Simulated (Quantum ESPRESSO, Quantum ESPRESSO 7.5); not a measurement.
# Complex bands of AlP (zinc blende type) under compression and tension

How does squeezing or stretching AlP (zinc blende type) change its quality as a tunnel barrier?

Method: plane-wave DFT, PBE, GBRV ultrasoft pseudopotentials, in Quantum ESPRESSO 7.5.

The structure was built from a prototype and need not be the compound's stable phase.

## (1) Set-up

Symmetry: F-43m, No. 216, cubic system. Conventional cell: a = 5.179 Å, b = 5.179 Å, c = 5.179 Å, α = 90.00°, β = 90.00°, γ = 90.00°. Nearest to Al lie 4 P at 2.24 Å. Nearest to P lie 4 Al at 2.24 Å. Farther neighbours are not listed.

## (2) Ground state, a = 5.179 Å

pwcond needs a cell whose third axis lies along the current and stands perpendicular to the other two.

a0.scf.in reads:

```
&control
  prefix = 'a0.scf'
  outdir = './out'
  pseudo_dir = './pseudo'
  calculation = 'scf'
  tprnfor = .true.
/
&system
  ibrav = 0
  nat = 4
  ntyp = 2
  ecutwfc = 40
  ecutrho = 200
  occupations = 'fixed'
  nbnd = 12
/
&electrons
  conv_thr = 1e-09
  mixing_beta = 0.6
  electron_maxstep = 120
/
ATOMIC_SPECIES
  Al  26.9815  al_pbe_v1.uspp.F.UPF
  P   30.9738  p_pbe_v1.5.uspp.F.UPF
CELL_PARAMETERS angstrom
  3.66210601976513 0.00000000000000 0.00000000000000
  0.00000000000000 3.66210601976513 0.00000000000000
  0.00000000000000 0.00000000000000 5.17900000000000
ATOMIC_POSITIONS crystal
  Al  0.000000000000 0.000000000000 0.000000000000
  P   0.500000000000 0.000000000000 0.250000000000
  Al  0.500000000000 0.500000000000 0.500000000000
  P   0.000000000000 0.500000000000 0.750000000000
K_POINTS automatic
  6 6 6 0 0 0
```

Launch:

```sh
OMP_NUM_THREADS=1 mpirun -n 4 pw.x -nk 4 -in a0.scf.in > a0.scf.out
```

What it wrote:

```text
Program PWSCF v.7.5 starts
[citation notice left out]

     Parallel version (MPI & OpenMP), running on       4 processor cores
     Number of MPI processes:                 4
     Threads/MPI process:                     1

     MPI processes distributed on     1 nodes
[...]
Current dimensions of program PWSCF are:
     Max number of different atomic species (ntypx) = 10
     Max number of k-points (npk) =  40000
     Max angular momentum in pseudopotentials (lmaxx) =  4
     Found identity + ( -0.5000 -0.5000 -0.5000) symmetry
     This is a supercell, fractional translations are disabled
     Message from routine setup:
     using ibrav=0 with symmetry is DISCOURAGED, use correct ibrav instead

     K-points division:     npool     =       4
     Subspace diagonalization in iterative solution of the eigenvalue problem:
     a serial algorithm will be used

     G-vector sticks info
     --------------------
     sticks:   dense  smooth     PW     G-vecs:    dense   smooth      PW
     Sum         761     609    185                22365    15983    2773

     Using Slab Decomposition

     bravais-lattice index     =            0
     lattice parameter (alat)  =       6.9204  a.u.
     unit-cell volume          =     468.7101 (a.u.)^3
     number of atoms/cell      =            4
     number of atomic types    =            2
     number of electrons       =        16.00
     number of Kohn-Sham states=           12
     kinetic-energy cutoff     =      40.0000  Ry
     charge density cutoff     =     200.0000  Ry
     scf convergence threshold =      1.0E-09
     mixing beta               =       0.6000
     number of iterations used =            8  plain     mixing
     Exchange-correlation=  SLA  PW   PBX  PBC
                           (   1   4   3   4   0   0   0)

     celldm(1)=   6.920377  celldm(2)=   0.000000  celldm(3)=   0.000000
     celldm(4)=   0.000000  celldm(5)=   0.000000  celldm(6)=   0.000000

     crystal axes: (cart. coord. in units of alat)
               a(1) = (   1.000000   0.000000   0.000000 )
               a(2) = (   0.000000   1.000000   0.000000 )
               a(3) = (   0.000000   0.000000   1.414214 )

     reciprocal axes: (cart. coord. in units 2 pi/alat)
               b(1) = (  1.000000  0.000000  0.000000 )
               b(2) = (  0.000000  1.000000  0.000000 )
               b(3) = (  0.000000  0.000000  0.707107 )

     PseudoPot. # 1 for Al read from file:
     ./pseudo/al_pbe_v1.uspp.F.UPF
     Pseudo is Ultrasoft + core correction, Zval =  3.0
     Generated by new atomic code, or converted to UPF format
     Using radial grid of  893 points,  3 beta functions with:
                l(1) =   0
                l(2) =   1
                l(3) =   2
     Q(r) pseudized with  8 coefficients,  rinner =    0.900   0.900   0.900
                                                       0.900   0.900

     PseudoPot. # 2 for P  read from file:
     ./pseudo/p_pbe_v1.5.uspp.F.UPF
     Pseudo is Ultrasoft + core correction, Zval =  5.0
     Generated by new atomic code, or converted to UPF format
     Using radial grid of  903 points,  6 beta functions with:
                l(1) =   0
                l(2) =   0
                l(3) =   1
                l(4) =   1
                l(5) =   2
                l(6) =   2
     Q(r) pseudized with  8 coefficients,  rinner =    1.300   1.300   1.300
                                                       1.300   1.300

     atomic species   valence    mass     pseudopotential
     Al                3.00    26.98150     Al( 1.00)
     P                 5.00    30.97380     P ( 1.00)

      8 Sym. Ops. (no inversion) found

   Cartesian axes

     site n.     atom                  positions (alat units)
         1        Al     tau(   1) = (   0.0000000   0.0000000   0.0000000  )
         2        P      tau(   2) = (   0.5000000   0.0000000   0.3535534  )
         3        Al     tau(   3) = (   0.5000000   0.5000000   0.7071068  )
         4        P      tau(   4) = (   0.0000000   0.5000000   1.0606602  )

     number of k points=    40
                       cart. coord. in units 2pi/alat
        k(    1) = (   0.0000000   0.0000000   0.0000000), wk =   0.0092593
        k(    2) = (   0.0000000   0.0000000   0.1178511), wk =   0.0185185
        k(    3) = (   0.0000000   0.0000000   0.2357023), wk =   0.0185185
        k(    4) = (   0.0000000   0.0000000  -0.3535534), wk =   0.0092593
        k(    5) = (   0.0000000   0.1666667   0.0000000), wk =   0.0370370
        k(    6) = (   0.0000000   0.1666667   0.1178511), wk =   0.0740741
        k(    7) = (   0.0000000   0.1666667   0.2357023), wk =   0.0740741
        k(    8) = (   0.0000000   0.1666667  -0.3535534), wk =   0.0370370
        k(    9) = (   0.0000000   0.3333333   0.0000000), wk =   0.0370370
        k(   10) = (   0.0000000   0.3333333   0.1178511), wk =   0.0740741
[...]
k(   40) = (  -0.5000000  -0.5000000  -0.3535534), wk =   0.0092593

     Dense  grid:    22365 G-vectors     FFT dimensions: (  32,  32,  45)

     Smooth grid:    15983 G-vectors     FFT dimensions: (  27,  27,  40)

     Estimated max dynamical RAM per process >      37.44 MB

     Estimated total dynamical RAM >     133.37 MB

     Initial potential from superposition of free atoms

     starting charge      15.9947, renormalised to      16.0000
     Starting wfcs are   16 randomized atomic wfcs

     total cpu time spent up to now is        1.2 secs

     per-process dynamical memory:    23.6 Mb

     Self-consistent Calculation

     iteration #  1     ecut=    40.00 Ry     beta= 0.60
     Davidson diagonalization with overlap
     ethr =  1.00E-02,  avg # of iterations =  3.9

     total cpu time spent up to now is        1.7 secs

     total energy              =     -44.54264804 Ry
     estimated scf accuracy    <       0.19789348 Ry

     iteration #  2     ecut=    40.00 Ry     beta= 0.60
[...]
total energy              =     -44.57392105 Ry
     estimated scf accuracy    <       0.01193320 Ry

     iteration #  3     ecut=    40.00 Ry     beta= 0.60
[...]
total energy              =     -44.57454825 Ry
     estimated scf accuracy    <       0.00139604 Ry

     iteration #  4     ecut=    40.00 Ry     beta= 0.60
[...]
total energy              =     -44.57464559 Ry
     estimated scf accuracy    <       0.00005076 Ry

     iteration #  5     ecut=    40.00 Ry     beta= 0.60
[...]
total energy              =     -44.57470187 Ry
     estimated scf accuracy    <       0.00000912 Ry

     iteration #  6     ecut=    40.00 Ry     beta= 0.60
[...]
total energy              =     -44.57470471 Ry
     estimated scf accuracy    <       0.00000061 Ry

     iteration #  7     ecut=    40.00 Ry     beta= 0.60
[...]
total energy              =     -44.57470516 Ry
     estimated scf accuracy    <       0.00000001 Ry

     iteration #  8     ecut=    40.00 Ry     beta= 0.60
[...]
total energy              =     -44.57470518 Ry
     estimated scf accuracy    <       0.00000001 Ry

     iteration #  9     ecut=    40.00 Ry     beta= 0.60
[...]
End of self-consistent calculation

          k = 0.0000 0.0000 0.0000 (  1963 PWs)   bands (ev):

    -5.8785  -2.9290   0.7291   4.1771   4.1771   6.6523   6.6525   6.6525
     7.8734   9.0120  11.3107  11.3899

          k = 0.0000 0.0000 0.1179 (  1976 PWs)   bands (ev):

    -5.7560  -3.3122   1.2343   4.2867   4.2867   6.1098   6.3685   6.3685
     8.0920   9.1837  11.0613  11.8308

          k = 0.0000 0.0000 0.2357 (  1996 PWs)   bands (ev):

    -5.3944  -4.0733   2.3484   4.6087   4.6087   4.9569   5.7539   5.7539
     8.6923   9.7402  10.3287  12.0708

          k = 0.0000 0.0000-0.3536 (  1996 PWs)   bands (ev):

    -4.8156  -4.8156   3.6481   3.6481   5.1180   5.1180   5.1180   5.1180
     9.4931   9.4931  10.7805  10.7805

          k = 0.0000 0.1667 0.0000 (  1972 PWs)   bands (ev):

    -5.6352  -2.9100   0.9197   3.0881   4.3749   5.3375   6.0643   6.6009
     8.5142  10.4813  11.4497  11.5447

          k = 0.0000 0.1667 0.1179 (  1993 PWs)   bands (ev):

    -5.5163  -3.2338   1.2364   3.3554   4.4793   4.6246   6.3685   6.3686
     8.7154  10.6253  10.9025  11.8834

[...]
highest occupied, lowest unoccupied level (ev):     6.6525    7.8734

!    total energy              =     -44.57470518 Ry
     estimated scf accuracy    <          3.2E-10 Ry

     The total energy is the sum of the following terms:
     one-electron contribution =       9.77558581 Ry
     hartree contribution      =       3.28736238 Ry
     xc contribution           =     -20.86532626 Ry
     ewald contribution        =     -36.77232712 Ry

     convergence has been achieved in   9 iterations

     Forces acting on atoms (cartesian axes, Ry/au):

     atom    1 type  1   force =     0.00000000    0.00000000    0.00000000
     atom    2 type  2   force =     0.00000000    0.00000000   -0.00001138
     atom    3 type  1   force =     0.00000000    0.00000000    0.00000000
     atom    4 type  2   force =     0.00000000    0.00000000    0.00001138

     Total force =     0.000016     Total SCF correction =     0.000002
     SCF correction compared to forces is large: reduce conv_thr to get better values

[...]
=------------------------------------------------------------------------------=
   JOB DONE.
=------------------------------------------------------------------------------=
```

Run time: 6.5 s. Hardware: 4 MPI ranks of Intel Xeon at 2.70GHz, shared host; peak memory 0.32 GiB; 24 s of CPU time.

This step gave:

* free energy: -606.4698 eV
* valence top, on the run's zero: 6.652 eV
* conduction bottom, on the run's zero: 7.873 eV
* gap by band count: 1.221 eV

(Continued in part 2 of 4.)

[Logs are printed without paths, hosts, clocks, repeated set-up lines and the standing remarks that a program may print on its own settings, such as how far it seeks lower states.]

[Hosts, paths, dates, database ids (printed as entryN), source tags and the programs' standing remarks are cut or masked in the printed files.]

[Maps of the electrostatic potential energy from the unnamed code leave out the sawtooth potential of an applied field or a dipole correction, so their vacuum need not be flat; planar profiles and work functions include it.]
